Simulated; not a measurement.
## Simulated STM of F-GaN-H chair, 2 layers, AA

Wanted: filled- and empty-state images of F-GaN-H chair, 2 layers, AA.

Calculated with an electronic-structure code; plane-wave DFT, r2SCAN-D4, built-in PAW, in the first sound run; inputs show where later runs differ.

## 1. Starting point

The cell holds 8 atoms: 2 H, 2 N, 2 Ga and 2 F. Cell: a = 3.184 Å, b = 3.184 Å, c = 49.807 Å, α = 90.0°, β = 90.0°, γ = 120.0°. Vacuum lies along c.

## 2. Relaxation

The starting cell is a guess, so the in-plane lattice and the atoms are relaxed first, with the slab cut off from its images along the normal.

File input.yaml:

```yaml
crystal:
  lattice:
    - [3.1845, 0.0, 0.0]
    - [-1.59225, 2.7578578984, 0.0]
    - [0.0, 0.0, 49.8066666672]
  atoms:
    - { symbol: H, position: [0.6666666667, 0.3333333333, 0.405568197] }
    - { symbol: "N", position: [0.6666666667, 0.3333333333, 0.4260473832] }
    - { symbol: Ga, position: [0.3333333333, 0.6666666667, 0.4389639941] }
    - { symbol: F, position: [0.3333333333, 0.6666666667, 0.4749029581] }
    - { symbol: H, position: [0.6666666667, 0.3333333333, 0.5250970419] }
    - { symbol: "N", position: [0.6666666667, 0.3333333333, 0.5455762281] }
    - { symbol: Ga, position: [0.3333333333, 0.6666666667, 0.558492839] }
    - { symbol: F, position: [0.3333333333, 0.6666666667, 0.594431803] }
  periodic: [true, true, false]
kpoints:
  mp_grid: { grid: [10, 10, 1] }
hamiltonian:
  xc: r2scan
  dispersion: d4
scf:
  occupations: { method: fermi_dirac, width: 0.05 }
  convergence: { dr2_threshold: 1.0e-09 }
relax:
  f_tol: 0.015
  max_steps: 90
  cell: {}
output:
  write_potential: true
  write_density: true
  volumetric_format: npy
```

The run is started by

```bash
> dft run input.yaml --threads 4 --pin off --max-ram 6144MiB --backend cpu --events-out ev --progress --plain --runs-dir out
```

Numbers of over 12 decimals in the logs are rounded to 6 here.

The log of the run:

```text
Warning: relax.cell: scf.convergence.dr2_threshold = 1e-9 eV is looser than the 2.12416424399e-10 eV advised for a relaxation that steers and ends on the stress (1e-10 eV for each atom of the cell: 8, times the square of relax.cell.stress_2d_tol = 0.05 N/m over 19.4 Å (the atoms' height at the walk's start and 5 Å past either face), 2.576e-2 GPa, over a crystal's default 0.05). What an SCF threshold leaves in a stress goes as its square root, and in the free energy as the threshold itself, and one threshold admits the most on a small cell: [figures from the program's tests cut] Set scf.convergence.dr2_threshold to 2.12416424399e-10 eV or tighter. [rest of the remark cut]
Engine: dft, aarch64-unknown-linux-gnu
Pseudopotentials: kind: paw
Pseudopotential: H, paw, valence charge 1, recommended cutoff 500 eV (meta_gga), H.paw
Pseudopotential: N, paw, valence charge 5, recommended cutoff 500 eV (meta_gga), N.paw
Pseudopotential: Ga, paw, valence charge 13, recommended cutoff 500 eV (meta_gga), Ga.paw
Pseudopotential: F, paw, valence charge 7, recommended cutoff 500 eV (meta_gga), F.paw
Functional definition: r2SCAN
  parameter k0 = 0.174
  parameter k1 = 0.065
  parameter a1 = 4.9479
  exchange = r2scan_x(k0 = k0, k1 = k1, a1 = a1)
  correlation = r2scan_c
Crystal: 8 atoms, lattice volume = 437.422 Å³
Basis set: ecut = 500 eV, 11083 PW (Γ), exchange–correlation on 96×96×1500 points (64 copies of the dense FFT grid, shifted against one another)
Bands: 34, of which v1, the nominal top of the filled ones, is band 26 counted from 1 (25 counted from 0)
Symmetry: 6 space group operations
Space group: P3m1 (ITA 156), of the structure as read, at distance tolerance 7.6e-5 Å
k-points: 14 of 100 (time reversal used)
Non-local potential: H, projectors of the file, l = 0: 2, l = 1: 1
Non-local potential: N, projectors of the file, l = 0: 2, l = 1: 2, l = 2: 1
Non-local potential: Ga, projectors of the file, l = 0: 2, l = 1: 2, l = 2: 3, l = 3: 1
Non-local potential: F, projectors of the file, l = 0: 2, l = 1: 2, l = 2: 1
PAW form: soft (Blöchl's): semilocal exchange-correlation on the pseudo side does not see the compensation charge
PAW frozen core: N, regenerated for the run's functional (the file was generated under x = pbe(κ = 0.804, μ = 0.219515), c = pbe(β = 0.066725))
PAW frozen core: Ga, regenerated for the run's functional (the file was generated under x = pbe(κ = 0.804, μ = 0.219515), c = pbe(β = 0.066725))
PAW frozen core: F, regenerated for the run's functional (the file was generated under x = pbe(κ = 0.804, μ = 0.219515), c = pbe(β = 0.066725))
PAW one-centre angular grid: H, 302 points (default); XC on 160 Gauss nodes
PAW one-centre angular grid: N, 302 points (default); XC on 160 Gauss nodes
PAW one-centre angular grid: Ga, 590 points (default); XC on 160 Gauss nodes
PAW one-centre angular grid: F, 302 points (default); XC on 160 Gauss nodes
Initial density: superposition of atomic densities (neutral atoms: chi_scale 0, normalization atom), corrected by the library's trained network
Initial wavefunctions: pseudopotential atomic-orbital guess
Functional: x = r2scan, c = r2scan; τ floored in thin density (d = 2e-4 eV/Å³)
SCF iter   1: F=—  HF=-10005.254800 eV  |F-HF|=—  |Δ(HF+E_count)|=         —  Δρ=6.20e-3  dr2=1.10e0  dr2_τ=3.65e-1  ethr=1.77e-3  ⟨swp⟩=11.8  Hψ=3051  notcnv=0  defer=13
preconditioner: auto → Resta (q_TF=auto, 1.913 Å⁻¹)  ε∞=1.6  [insulator: Δε(μ)=1.388 eV  Ē_g=16.274 eV  σ=0.050 eV  W_gap=1.00  n_scr=30 (ndim 8)  ℏωp=12.8 eV  f_vac=0.770  D(μ)=0.00/eV (n_scr^D=0)  ε∞_Penn≈1.6  vacuum switching on, ρ_ref=1.9e-2 e/Å³]
SCF iter   2: F=—  HF=-10011.711620 eV  |F-HF|=—  |Δ(HF+E_count)|=    6.46e0  Δρ=1.38e-1  dr2=1.62e3  dr2_τ=3.97e0  ethr=1.77e-3  ⟨swp⟩=5.0  Hψ=1124  notcnv=0  defer=20  recentre
preconditioner: auto → LDOS  [metal: Δε(μ)=0.053 eV  Ē_g=13.123 eV  σ=0.050 eV  W_gap=0.25  n_scr=30 (ndim 8)  ℏωp=12.6 eV  f_vac=0.771  D(μ)=4.37/eV (n_scr^D=20)  β→1.0]
SCF iter   3: F=—  HF=-10005.254954 eV  |F-HF|=—  |Δ(HF+E_count)|=    6.46e0  Δρ=5.76e-3  dr2=1.07e0  dr2_τ=2.24e-3  ethr=1.77e-3  ⟨swp⟩=4.0  Hψ=1021  notcnv=0  defer=7
SCF iter   4: F=—  HF=-10005.231780 eV  |F-HF|=—  |Δ(HF+E_count)|=   2.32e-2  Δρ=5.35e-3  dr2=1.00e0  dr2_τ=3.31e-3  ethr=1.77e-3  ⟨swp⟩=2.1  Hψ=647  notcnv=0  defer=19
SCF iter   5: F=—  HF=-10005.141232 eV  |F-HF|=—  |Δ(HF+E_count)|=   9.05e-2  Δρ=4.20e-3  dr2=7.57e-1  dr2_τ=2.60e-3  ethr=1.77e-3  ⟨swp⟩=1.8  Hψ=645  notcnv=0  defer=35
SCF iter   6: F=—  HF=-10005.148202 eV  |F-HF|=—  |Δ(HF+E_count)|=   6.97e-3  Δρ=5.91e-3  dr2=2.72e0  dr2_τ=7.56e-3  ethr=1.46e-3  ⟨swp⟩=3.5  Hψ=1145  notcnv=0  defer=40  recentre
SCF iter   7: F=—  HF=-10005.105788 eV  |F-HF|=—  |Δ(HF+E_count)|=   4.24e-2  Δρ=2.19e-3  dr2=3.24e-1  dr2_τ=1.03e-3  ethr=1.46e-3  ⟨swp⟩=2.8  Hψ=750  notcnv=0  defer=37
SCF iter   8: F=—  HF=-10005.081668 eV  |F-HF|=—  |Δ(HF+E_count)|=   2.41e-2  Δρ=5.20e-4  dr2=1.11e-2  dr2_τ=5.98e-5  ethr=6.23e-4  ⟨swp⟩=3.4  Hψ=632  notcnv=0  defer=37
SCF iter   9: F=—  HF=-10005.081209 eV  |F-HF|=—  |Δ(HF+E_count)|=   4.59e-4  Δρ=7.03e-4  dr2=3.51e-2  dr2_τ=1.26e-4  ethr=2.14e-5  ⟨swp⟩=2.9  Hψ=905  notcnv=0  defer=38
SCF iter  10: F=—  HF=-10005.103965 eV  |F-HF|=—  |Δ(HF+E_count)|=   2.28e-2  Δρ=2.58e-3  dr2=5.03e-1  dr2_τ=1.19e-3  ethr=2.14e-5  ⟨swp⟩=4.6  Hψ=865  notcnv=0  defer=36  recentre
SCF iter  11: F=—  HF=-10005.100014 eV  |F-HF|=—  |Δ(HF+E_count)|=   3.95e-3  Δρ=2.45e-3  dr2=4.79e-1  dr2_τ=1.18e-3  ethr=2.14e-5  ⟨swp⟩=3.8  Hψ=833  notcnv=0  defer=36
SCF iter  12: F=—  HF=-10005.095356 eV  |F-HF|=—  |Δ(HF+E_count)|=   4.66e-3  Δρ=2.44e-3  dr2=4.35e-1  dr2_τ=1.13e-3  ethr=2.14e-5  ⟨swp⟩=3.3  Hψ=626  notcnv=0  defer=36
SCF iter  13: F=—  HF=-10005.080644 eV  |F-HF|=—  |Δ(HF+E_count)|=   1.47e-2  Δρ=1.29e-3  dr2=9.82e-2  dr2_τ=2.95e-4  ethr=2.14e-5  ⟨swp⟩=2.8  Hψ=669  notcnv=0  defer=33
SCF iter  14: F=—  HF=-10005.080736 eV  |F-HF|=—  |Δ(HF+E_count)|=   9.22e-5  Δρ=1.03e-3  dr2=9.25e-2  dr2_τ=3.00e-4  ethr=2.14e-5  ⟨swp⟩=4.6  Hψ=807  notcnv=0  defer=36
SCF iter  15: F=—  HF=-10005.079359 eV  |F-HF|=—  |Δ(HF+E_count)|=   1.38e-3  Δρ=4.36e-4  dr2=1.71e-2  dr2_τ=1.76e-5  ethr=2.14e-5  ⟨swp⟩=2.3  Hψ=541  notcnv=0  defer=36
SCF iter  16: F=—  HF=-10005.079193 eV  |F-HF|=—  |Δ(HF+E_count)|=   1.67e-4  Δρ=7.96e-5  dr2=1.82e-4  dr2_τ=1.02e-6  ethr=2.14e-5  ⟨swp⟩=2.5  Hψ=535  notcnv=0  defer=36
SCF iter  17: F=—  HF=-10005.079205 eV  |F-HF|=—  |Δ(HF+E_count)|=   1.22e-5  Δρ=9.31e-5  dr2=3.31e-4  dr2_τ=1.81e-6  ethr=3.49e-7  ⟨swp⟩=2.6  Hψ=771  notcnv=0  defer=36
[...]
Initial wavefunctions: pseudopotential atomic-orbital guess (no wavefunctions were taken with the density)
iter 1 solved again at ethr=2.92e-7 eV; its pass at ethr=3.10e-3 eV (dr2=1.52e-4 eV) is discarded
SCF iter   1: F=—  HF=-10005.273104 eV  |F-HF|=—  |Δ(HF+E_count)|=         —  Δρ=5.29e-5  dr2=8.16e-6  dr2_τ=6.94e-7  ethr=2.92e-7  ⟨swp⟩=5.1  Hψ=5449  notcnv=0
preconditioner: auto → LDOS  [metal: Δε(μ)=0.060 eV  Ē_g=15.789 eV  σ=0.050 eV  W_gap=0.27  n_scr=30 (ndim 8)  ℏωp=12.7 eV  f_vac=0.786  D(μ)=1.60/eV (n_scr^D=12)  β→1.0]
SCF iter   2: F=—  HF=-10005.273246 eV  |F-HF|=—  |Δ(HF+E_count)|=   1.43e-4  Δρ=1.00e-5  dr2=6.47e-6  dr2_τ=2.74e-8  ethr=1.57e-8  ⟨swp⟩=4.9  Hψ=1500  notcnv=0  defer=7
SCF iter   3: F=—  HF=-10005.273213 eV  |F-HF|=—  |Δ(HF+E_count)|=   3.32e-5  Δρ=4.19e-6  dr2=6.65e-7  dr2_τ=1.73e-8  ethr=1.24e-8  ⟨swp⟩=2.6  Hψ=780  notcnv=0  defer=7
SCF iter   4: F=—  HF=-10005.273209 eV  |F-HF|=—  |Δ(HF+E_count)|=   4.19e-6  Δρ=2.11e-6  dr2=2.12e-7  dr2_τ=2.25e-9  ethr=1.28e-9  ⟨swp⟩=3.1  Hψ=1022  notcnv=0  defer=7
SCF iter   5: F=—  HF=-10005.273223 eV  |F-HF|=—  |Δ(HF+E_count)|=   1.38e-5  Δρ=4.03e-6  dr2=7.95e-8  dr2_τ=2.84e-9  ethr=4.07e-10  ⟨swp⟩=2.6  Hψ=926  notcnv=0  defer=7
SCF iter   6: F=—  HF=-10005.273220 eV  |F-HF|=—  |Δ(HF+E_count)|=   3.06e-6  Δρ=1.24e-6  dr2=1.40e-8  dr2_τ=1.18e-9  ethr=1.53e-10  ⟨swp⟩=3.2  Hψ=1046  notcnv=0  defer=7
SCF iter   7: F=—  HF=-10005.273223 eV  |F-HF|=—  |Δ(HF+E_count)|=   3.46e-6  Δρ=8.87e-7  dr2=6.70e-8  dr2_τ=3.05e-10  ethr=2.70e-11  ⟨swp⟩=3.0  Hψ=1007  notcnv=0  defer=7  recentre
SCF iter   8: F=—  HF=-10005.273223 eV  |F-HF|=—  |Δ(HF+E_count)|=   3.93e-7  Δρ=6.67e-7  dr2=4.73e-8  dr2_τ=1.60e-10  ethr=2.70e-11  ⟨swp⟩=2.2  Hψ=583  notcnv=0  defer=7
SCF iter   9: F=—  HF=-10005.273224 eV  |F-HF|=—  |Δ(HF+E_count)|=   2.76e-7  Δρ=3.13e-7  dr2=9.31e-9  dr2_τ=2.45e-11  ethr=2.70e-11  ⟨swp⟩=2.3  Hψ=572  notcnv=0  defer=7
iter 10 met the thresholds in force, and the SCF goes on: an eigenvalue changes by 7.84 meV, over its tolerance of 1.10 meV (output.eigenvalues, Limitations)
SCF iter  10: F=-10005.273224 eV  HF=-10005.273224 eV  |F-HF|=4.47e-9  |Δ(HF+E_count)|=   9.90e-9  Δρ=8.16e-8  dr2=1.25e-10  dr2_τ=2.14e-12  ethr=1.92e-12  ⟨swp⟩=16.8  Hψ=4298  notcnv=0
iter 11 met the thresholds in force, and the SCF goes on: an eigenvalue changes by 4.87 meV, over its tolerance of 1.09 meV (output.eigenvalues, Limitations)
SCF iter  11: F=-10005.273224 eV  HF=-10005.273224 eV  |F-HF|=1.51e-9  |Δ(HF+E_count)|=   2.78e-9  Δρ=3.79e-8  dr2=7.53e-11  dr2_τ=5.22e-13  ethr=1.00e-12  ⟨swp⟩=10.6  Hψ=3256  notcnv=0
Mixer restart at iter 11: flushing history
SCF iter  12: F=-10005.273224 eV  HF=-10005.273224 eV  |F-HF|=9.83e-8  |Δ(HF+E_count)|=   4.16e-9  Δρ=1.07e-6  dr2=1.01e-7  dr2_τ=2.68e-10  ethr=1.00e-12  ⟨swp⟩=2.6  Hψ=815  notcnv=0  κ⁻¹=1.0e0(r=1)
SCF iter  13: F=-10005.273224 eV  HF=-10005.273224 eV  |F-HF|=9.46e-11  |Δ(HF+E_count)|=   2.46e-9  Δρ=4.97e-8  dr2=1.19e-10  dr2_τ=3.83e-13  ethr=1.00e-12  ⟨swp⟩=11.4  Hψ=3539  notcnv=0
SCF 8 converged in 13 iterations: F = -10005.273224 eV  dr2 = 1.19e-10
relax step   8: F+E_penalty+E_count = -10005.27322373 eV  Δ(F+E_penalty+E_count) = -9.716e-4 eV  max|allowed force component| = 1.379e-2 eV/Å  Δτ_max = 0.0000 Å  P = +0.009 N/m  Ω = 444.276 Å³  fix = [c, alpha, beta]  reactions: c +0.000 N/m  stress off target by 8.66e-3 N/m on what of the cell is left free  SCF on the basis re-selected at this cell (its energy is not comparable with the rows above)  (13 SCF iters)
basis re-selected at this cell: Δ(F+E_penalty+E_count) = -9.716e-4 eV, ΔP = +0.005 N/m vs the last step (what re-selecting the basis moved, of the pressure what is left beyond the Pulay correction that the steps carried, after the strain that the cell walked since its last selection, with what the two solves' SCF thresholds leave and, on support functions, any second-order correction that the steps lacked; it is no m [...]
WARN: The output density's exchange-correlation potential varies sharply where the density is thin. Do not read a vacuum level from v_tot or v_xc, or from such a field of the output density. On a cell that repeats whose density bears no net charge and no dipole along the vacuum's axis use v_es (v_loc + v_h of the components); under efield.dipole_correction with no amplitude use v_es + v_field, which holds any externa [...]
SCF converged after 13 iterations
an eigenvalue changed by more than its tolerance at an iteration that met the thresholds in force, so the SCF went on 2 times, its first undamped step at iteration 11: the last check found none over its tolerance
Free energy (F): -10005.273224 eV
Harris-Foulkes:  -10005.273224 eV  (|F-HF|=9.46e-11)
Internal energy: -10005.260244 eV  (E = F + TS)
E sigma→0 (E₀):  -10005.266734 eV
Entropy (-TS):   -0.012980 eV (-1.622 meV/atom)
Fermi energy:    -6.852588 eV
--- Per-component energies (eV) ---
  E_band       = -920.842075
  E_kinetic    = 936.250752
  E_local      = -262326.801445  (includes V_loc(G=0)·N_el)
  E_nonlocal   = 1104.823132
  E_hartree    = 130460.917968
  E_xc         = -417.152740
  E_vxc        = -542.662536  (∫ρ·V_xc dr)
  E_paw        = -4684.589463  (= ΣΔE_a)
  E_vpaw       = -1049.614865  (= ΣTr[D̂ρ^β])
  E_aug_tail   = 0.001031  (compensation charges beyond the density's cutoff)
  E_vtau       = 35.325827  (kinetic-family band-sum trace: ∫τ·v_τ [+ j·A + Jᵃ·Aᵃ] dr)
  E_ewald      = 124923.115648
  E_disp       = -0.397074  (pairwise vdW)
  E_core_change = -1.428052  (= ΣΔE_core)
  E_smearing   = -0.012980  (= −TS)
  E_closure    = 0.000000  (closes the sum)
  Σ components = -10005.273224   (vs F -10005.273224, Δ=0.00e0)
--- Forces (eV/Å), atoms counted from 1 ---
  atom   1  H     -0.00000000    -0.00000000    -0.01162424
  atom   2  N     -0.00000000     0.00000000     0.01276650
  atom   3  Ga     0.00000000    -0.00000000    -0.00805052
  atom   4  F     -0.00000000     0.00000000    -0.00572677
  atom   5  H      0.00000000    -0.00000000     0.01257517
  atom   6  N     -0.00000000     0.00000000    -0.00495208
  atom   7  Ga     0.00000000    -0.00000000     0.01379247
  atom   8  F      0.00000000    -0.00000000    -0.00878166
  max |Σ_I F_I| component: 1.13e-6 eV/Å
--- 2D stress c σ (N/m, compression-positive) ---
        0.008657       0.000000      -0.000000
        0.000000       0.008657      -0.000000
       -0.000000      -0.000000       0.000000
  P = ½ c Tr σ = 0.0087 N/m
--- Band table (eV; the first three rows and the last of 14) ---
  k-point 0: bands = [... 22 lower, -7.4749, -7.4749, -7.3210, -6.7955, -6.7955, -5.5743, -4.5036, -3.9889, ... 4 higher]
  k-point 1: bands = [... 22 lower, -7.8148, -7.5726, -7.1321, -6.9088, -6.8553, -5.2258, -4.3035, -3.7917, ... 4 higher]
  k-point 2: bands = [... 22 lower, -8.4015, -7.8490, -7.4905, -6.9720, -6.1379, -4.4128, -3.7195, -3.2287, ... 4 higher]
  k-point 13: bands = [... 22 lower, -10.3600, -8.5663, -7.8154, -7.6243, -2.3045, -1.8158, -1.2808, -1.0153, ... 4 higher]
  the weakly bound empty levels are not read free of the cell's end (no_gap_told)
--- Relaxed structure (7 steps of the walk, 6 accepted, 1 SCFs on fresh bases) ---
  F+E_penalty+E_count = -10005.27322373 eV   max|allowed force component| = 1.379e-2 eV/Å   (the final SCF, on the basis selected at the relaxed cell)
  cell:  # Å, volume = 444.2758 Å³
    - [3.209352, 0.0, 0]
    - [-1.604676, 2.779380, 0]
    - [0, 0, 49.8066666672]
  atoms:
    - { symbol: H, position: [0.666667, 0.333333, 0.415690] }
    - { symbol: N, position: [0.666667, 0.333333, 0.436190] }
    - { symbol: Ga, position: [0.333333, 0.666667, 0.448469] }
    - { symbol: F, position: [0.333333, 0.666667, 0.483481] }
    - { symbol: H, position: [0.666667, 0.333333, 0.515963] }
    - { symbol: N, position: [0.666667, 0.333333, 0.536407] }
    - { symbol: Ga, position: [0.333333, 0.666667, 0.549113] }
    - { symbol: F, position: [0.333333, 0.666667, 0.583767] }
```

It took 3.2 min on 4 threads of Arm Neoverse V1, shared host; peak memory 1.6 GiB; 13 min of CPU time.

The steps of the relaxation:

| step | energy less that of the first step (eV) | largest force component (eV/Å) | volume (Å³) |
| --- | --- | --- | --- |
| 1 | 0.0000 | 1.5646 | 437.42 |
| 2 | -0.1171 | 0.8400 | 441.55 |
| 3 | -0.1773 | 0.1073 | 443.23 |
| 4 | -0.1877 | 0.2231 | 444.21 |
| 5 | -0.1870 | 0.6560 | 444.97 |
| 6 | -0.1909 | 0.0452 | 444.52 |
| 7 | -0.1931 | 0.0135 | 444.28 |
| 8* | -0.1940 | 0.0138 | 444.28 |

Relaxation steps marked * repeat the geometry before them on a plane-wave basis chosen anew for their cell, so energy and pressure can jump there. Relaxation step 5 was tried and not accepted.

The run keeps the 6 symmetry operations that it works with, so distortions that break them were not tested.

| cell as run | before | after | change |
| --- | --- | --- | --- |
| a (Å) | 3.184 | 3.209 | +0.8 % |
| b (Å) | 3.184 | 3.209 | +0.8 % |

The atoms that moved most (Å, along periodic axes as changes of fractional coordinates times the final cell, across vacuum about the mean position):

| atom | dx | dy | dz | length |
| --- | --- | --- | --- | --- |
| F8 | 0.000 | 0.000 | -0.531 | 0.531 |
| N2 | 0.000 | 0.000 | 0.505 | 0.505 |
| H1 | 0.000 | 0.000 | 0.504 | 0.504 |
| Ga3 | 0.000 | 0.000 | 0.473 | 0.473 |
| Ga7 | 0.000 | 0.000 | -0.467 | 0.467 |
| N6 | 0.000 | 0.000 | -0.457 | 0.457 |
| H5 | 0.000 | 0.000 | -0.455 | 0.455 |
| F4 | 0.000 | 0.000 | 0.427 | 0.427 |

This step gave:

* energy at zero smearing: -10005.2667 eV

The lattice constant a goes from 3.184 to 3.209 Å.

(Continued in part 2 of 3.)

[Logs are printed without paths, hosts, clocks, repeated set-up lines and the standing remarks that a program may print on its own settings, such as how far it seeks lower states.]

[Hosts, paths, dates, database ids (printed as entryN), source tags and the programs' standing remarks are cut or masked in the printed files.]
